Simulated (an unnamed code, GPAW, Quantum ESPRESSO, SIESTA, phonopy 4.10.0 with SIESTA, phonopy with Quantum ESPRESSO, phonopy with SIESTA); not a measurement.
# CsHPbBr2 (P4/mmm): frozen phonons in the unit cell, part 2 of 2

Aim: the zone-centre modes of CsHPbBr2 (P4/mmm) from the forces on displaced atoms, in more than one program.

Quantum ESPRESSO 7.5; DFT LDA, scalar-relativistic, plane waves, JTH PAW pseudopotentials (first level; the others are named where they enter).

So far. Step 5 (From forces to phonons, Quantum ESPRESSO LDA (own cell)): The lowest optical mode at Γ is imaginary, 1020i cm⁻¹. Step 7 (Forces on displaced atoms, SIESTA LDA DZP): The largest force components lie between 0.016 and 0.056 eV/Å.

The structure was built from a prototype and need not be the compound's stable phase.

## 8. Force constants by phonopy, SIESTA LDA DZP

Level of this step: DFT LDA, numerical atomic orbitals (DZP), PseudoDojo norm-conserving pseudopotentials converted to PSML (phonopy 4.10.0 with SIESTA).

Contents of phonons.py:

```python
import numpy as np
import phonopy

ph = phonopy.load('phonopy_disp.yaml', produce_fc=False, is_nac=False)
f = np.load('forces.npy')
ph.forces = f - f.mean(axis=1, keepdims=True)
ph.produce_force_constants()
ph.symmetrize_force_constants()
ph.run_qpoints([[0, 0, 0]])
print('THz', np.round(ph.qpoints.frequencies[0], 3))
ph.set_irreps([0, 0, 0], degeneracy_tolerance=0.05)
ph.show_irreps()
```

Command:

```
$ python phonons.py
```

The log of the run:

```text
THz [-21.957 -18.01  -18.01   -0.      0.      0.      0.709   0.709   0.994
   1.482   2.11    2.279   2.279   3.798   3.798]

-------------------------------
  Irreducible representations
-------------------------------
q-point: [0. 0. 0.]
Point group: 4/mmm
Point group at q-point: 4/mmm

Original rotation matrices:

     1         2         3         4         5         6
 --------  --------  --------  --------  --------  --------
  1  0  0  -1  0  0   0 -1  0   0  1  0  -1  0  0   1  0  0
  0  1  0   0 -1  0   1  0  0  -1  0  0   0 -1  0   0  1  0
  0  0  1   0  0 -1   0  0  1   0  0 -1   0  0  1   0  0 -1

     7         8         9        10        11        12
 --------  --------  --------  --------  --------  --------
  0  1  0   0 -1  0   1  0  0  -1  0  0   0 -1  0   0  1  0
 -1  0  0   1  0  0   0 -1  0   0  1  0  -1  0  0   1  0  0
  0  0  1   0  0 -1   0  0 -1   0  0  1   0  0 -1   0  0  1

    13        14        15        16
 --------  --------  --------  --------
 -1  0  0   1  0  0   0  1  0   0 -1  0
  0  1  0   0 -1  0   1  0  0  -1  0  0
  0  0 -1   0  0  1   0  0 -1   0  0  1

Transformation matrix:

 1.000  0.000  0.000
 0.000  1.000  0.000
 0.000  0.000  1.000

Rotation matrices after transformation matrix:

     E         i        C4        S4        C2        sgh
 --------  --------  --------  --------  --------  --------
  1  0  0  -1  0  0   0 -1  0   0  1  0  -1  0  0   1  0  0
  0  1  0   0 -1  0   1  0  0  -1  0  0   0 -1  0   0  1  0
  0  0  1   0  0 -1   0  0  1   0  0 -1   0  0  1   0  0 -1

    C4        S4        C2'       sgv      C2''       sgd
 --------  --------  --------  --------  --------  --------
  0  1  0   0 -1  0   1  0  0  -1  0  0   0 -1  0   0  1  0
 -1  0  0   1  0  0   0 -1  0   0  1  0  -1  0  0   1  0  0
  0  0  1   0  0 -1   0  0 -1   0  0  1   0  0 -1   0  0  1

    C2'       sgv      C2''       sgd
 --------  --------  --------  --------
 -1  0  0   1  0  0   0  1  0   0 -1  0
  0  1  0   0 -1  0   1  0  0  -1  0  0
  0  0 -1   0  0  1   0  0 -1   0  0  1

Character table:

  1 ( -21.957): A2u
    ( 1,   0.0) ( 1, 180.0) ( 1,   0.0) ( 1, 180.0) ( 1,   0.0) ( 1, 180.0)
    ( 1,   0.0) ( 1, 180.0) ( 1, 180.0) ( 1,   0.0) ( 1, 180.0) ( 1,   0.0)
    ( 1, 180.0) ( 1,   0.0) ( 1, 180.0) ( 1,   0.0)

  2 ( -18.010): Eu
    ( 2,   0.0) ( 2, 180.0) ( 0,   0.0) ( 0,   0.0) ( 2, 180.0) ( 2,   0.0)
    ( 0,   0.0) ( 0,   0.0) ( 0,   0.0) ( 0,   0.0) ( 0,   0.0) ( 0,   0.0)
    ( 0,   0.0) ( 0,   0.0) ( 0,   0.0) ( 0,   0.0)

  4 (  -0.000): Not found. Try adjusting tolerance value in IRREPS.
    ( 3,   0.0) ( 3, 180.0) ( 1,   0.0) ( 1, 180.0) ( 1, 180.0) ( 1,   0.0)
    ( 1,   0.0) ( 1, 180.0) ( 1, 180.0) ( 1,   0.0) ( 1, 180.0) ( 1,   0.0)
    ( 1, 180.0) ( 1,   0.0) ( 1, 180.0) ( 1,   0.0)

  7 (   0.709): Eu
    ( 2,   0.0) ( 2, 180.0) ( 0,   0.0) ( 0,   0.0) ( 2, 180.0) ( 2,   0.0)
    ( 0,   0.0) ( 0,   0.0) ( 0,   0.0) ( 0,   0.0) ( 0,   0.0) ( 0,   0.0)
    ( 0,   0.0) ( 0,   0.0) ( 0,   0.0) ( 0,   0.0)

  9 (   0.994): A2u
    ( 1,   0.0) ( 1, 180.0) ( 1,   0.0) ( 1, 180.0) ( 1,   0.0) ( 1, 180.0)
    ( 1,   0.0) ( 1, 180.0) ( 1, 180.0) ( 1,   0.0) ( 1, 180.0) ( 1,   0.0)
    ( 1, 180.0) ( 1,   0.0) ( 1, 180.0) ( 1,   0.0)

 10 (   1.482): B2u
    ( 1,   0.0) ( 1, 180.0) ( 1, 180.0) ( 1,   0.0) ( 1,   0.0) ( 1, 180.0)
    ( 1, 180.0) ( 1,   0.0) ( 1, 180.0) ( 1,   0.0) ( 1,   0.0) ( 1, 180.0)
    ( 1, 180.0) ( 1,   0.0) ( 1,   0.0) ( 1, 180.0)

 11 (   2.110): A2u
    ( 1,   0.0) ( 1, 180.0) ( 1,   0.0) ( 1, 180.0) ( 1,   0.0) ( 1, 180.0)
    ( 1,   0.0) ( 1, 180.0) ( 1, 180.0) ( 1,   0.0) ( 1, 180.0) ( 1,   0.0)
    ( 1, 180.0) ( 1,   0.0) ( 1, 180.0) ( 1,   0.0)

 12 (   2.279): Eu
    ( 2,   0.0) ( 2, 180.0) ( 0,   0.0) ( 0,   0.0) ( 2, 180.0) ( 2,   0.0)
    ( 0,   0.0) ( 0,   0.0) ( 0,   0.0) ( 0,   0.0) ( 0,   0.0) ( 0,   0.0)
    ( 0,   0.0) ( 0,   0.0) ( 0,   0.0) ( 0,   0.0)

 14 (   3.798): Eu
    ( 2,   0.0) ( 2, 180.0) ( 0,   0.0) ( 0,   0.0) ( 2, 180.0) ( 2,   0.0)
    ( 0,   0.0) ( 0,   0.0) ( 0,   0.0) ( 0,   0.0) ( 0,   0.0) ( 0,   0.0)
    ( 0,   0.0) ( 0,   0.0) ( 0,   0.0) ( 0,   0.0)
```

Worked out from the results:

```yaml
highest_optical_zone_centre_mode_no_lo_to_term: 126.7 cm⁻¹
lowest_optical_zone_centre_mode: -732.4 cm⁻¹
```

No LO-TO term; unit eigenvectors of the mass-weighted matrix. Modes at Γ, with each element's share of the kinetic energy (negative means imaginary):

| mode | frequency (cm⁻¹) | Cs % | Pb % | Br % | H % |
| --- | --- | --- | --- | --- | --- |
| 1 | -732.4 | 0 | 1 | 0 | 99 |
| 2 | -600.7 | 0 | 0 | 0 | 100 |
| 3 | -600.7 | 0 | 0 | 0 | 100 |
| 4 | 0.0 | 27 | 41 | 32 | 0 |
| 5 | 0.0 | 27 | 41 | 32 | 0 |
| 6 | 0.0 | 27 | 41 | 32 | 0 |
| 7 | 23.7 | 43 | 31 | 26 | 0 |
| 8 | 23.7 | 43 | 31 | 26 | 0 |
| 9 | 33.1 | 23 | 58 | 18 | 0 |
| 10 | 49.4 | 0 | 0 | 100 | 0 |
| 11 | 70.4 | 50 | 0 | 50 | 0 |
| 12 | 76.0 | 31 | 1 | 69 | 0 |
| 13 | 76.0 | 31 | 1 | 69 | 0 |
| 14 | 126.7 | 0 | 27 | 73 | 0 |
| 15 | 126.7 | 0 | 27 | 73 | 0 |

Displacements in mode 1 (-732.4 cm⁻¹), the largest set to 1:
```
Cs1  0.00  0.00  0.00
Pb2  0.00  0.00 -0.01
Br3  0.00  0.00  0.00
Br4  0.00  0.00  0.00
H5   0.00  0.00  1.00
```

Displacements in mode 9 (33.1 cm⁻¹), the largest set to 1:
```
Cs1  0.00  0.00 -0.60
Pb2  0.00  0.00  0.76
Br3  0.00  0.00 -0.49
Br4  0.00  0.00 -0.49
H5   0.00  0.00  1.00
```

The highest optical mode goes from 112 cm⁻¹ in the first level to 127 cm⁻¹ in the same cell.

## 9. The two compared: Quantum ESPRESSO LDA JTH PAW 40 (own cell) and SIESTA LDA DZP

Modes are matched by rank at each shared wavevector, so modes of unlike symmetry can be paired where their order differs.

Numbers from this step:

```yaml
root_mean_square_difference: 185.7 cm⁻¹
largest_difference: 419.4 cm⁻¹
```

Mode numbers are those of the first run; the acoustic modes at Γ are left out. Frequencies side by side, by row:

| q (reciprocal lattice) | mode | Quantum ESPRESSO LDA JTH PAW 40 (own cell) (cm⁻¹) | SIESTA LDA DZP (cm⁻¹) |
| --- | --- | --- | --- |
| 0 0 0 | 1 | -1020 | -732.4 |
| 0 0 0 | 2 | -1020 | -600.7 |
| 0 0 0 | 3 | -993.6 | -600.7 |
| 0 0 0 | 7 | 29.83 | 23.66 |
| 0 0 0 | 8 | 29.83 | 23.66 |
| 0 0 0 | 9 | 38.74 | 33.14 |
| 0 0 0 | 10 | 48.65 | 49.44 |
| 0 0 0 | 11 | 65.37 | 70.4 |
| 0 0 0 | 12 | 67.76 | 76.04 |
| 0 0 0 | 13 | 67.76 | 76.04 |
| 0 0 0 | 14 | 111.7 | 126.7 |
| 0 0 0 | 15 | 111.7 | 126.7 |

The largest difference on the solved modes is 419.4 cm⁻¹, 41 % of the first level's largest frequency in size, between 1020i and 601i cm⁻¹ as paired by rank.

## 10. All levels side by side

Results are set side by side.

Optical modes at the zone centre, no LO-TO term. Levels:

| level | volume (Å³/atom) | highest (cm⁻¹) | median (cm⁻¹) | lowest optical (cm⁻¹) | imaginary modes |
| --- | --- | --- | --- | --- | --- |
| Quantum ESPRESSO LDA JTH PAW 40 (own cell) | 30.5 | 111.7 | 43.7 | -1020 | 3 |
| SIESTA LDA DZP | 30.5 | 126.7 | 41.3 | -732.4 | 3 |

The highest mode spans 111.7 to 126.7 cm⁻¹ over the rows.

## 11. Outcome

```
space group after relaxation                                                : P4/mmm
highest and lowest optical mode, Quantum ESPRESSO LDA JTH PAW 40 (own cell) : 112 and -1020 cm⁻¹
highest and lowest optical mode, SIESTA LDA DZP                             : 127 and -732 cm⁻¹
highest optical zone-centre mode (no LO-TO term) (first level)              : 111.7 cm⁻¹
```

With Quantum ESPRESSO LDA the optical modes of CsHPbBr2 at the zone centre run from 1020i to 112 cm⁻¹, so the structure is a saddle point at this level. Without the LO-TO term the highest polar mode is the transverse one. In the first level's cell, SIESTA LDA DZP misses Quantum ESPRESSO LDA JTH PAW 40 by 18 % of its largest frequency in size (root mean square). Imaginary modes count as negative numbers here; near zero a small change of the force constants moves a frequency far, so these shares overstate differences in soft modes and another measure could rank the levels otherwise. Where modes are paired by rank, a crossing of modes can hide larger changes than these shares show. No phonons were obtained from GPAW LDA dzp. Every level has imaginary modes at the zone centre, so this structure is a saddle point. No LO-TO term was added to the displaced-cell results, so polar modes near Γ lack their splitting. These are harmonic frequencies at zero temperature: anharmonic shifts and linewidths and thermal expansion are left out. Spin-orbit coupling is left out, which can matter for the heavy elements here. The unnamed code's run uses PAW files made for PBE under another functional. The structure is a hypothetical one, built on a prototype.

Measured cost of this study's runs, whether or not they are used above (LDA, CsHPbBr2, 5 atoms), all on 4 threads of Arm Neoverse V1, shared host:

| program | run | k-mesh | cutoff | basis | supercell | wall time |
| --- | --- | --- | --- | --- | --- | --- |
| unnamed code | SCF | 4×4×4 | 420 eV | – | – | 1.7 s |

[Host names and launcher messages were left out of these logs when they were recorded.]

[Logs are printed without paths, hosts, clocks, repeated set-up lines and the standing remarks that a program may print on its own settings, such as how far it seeks lower states.]

[Hosts, paths, dates, database ids (printed as entryN), source tags and the programs' standing remarks are cut or masked in the printed files.]
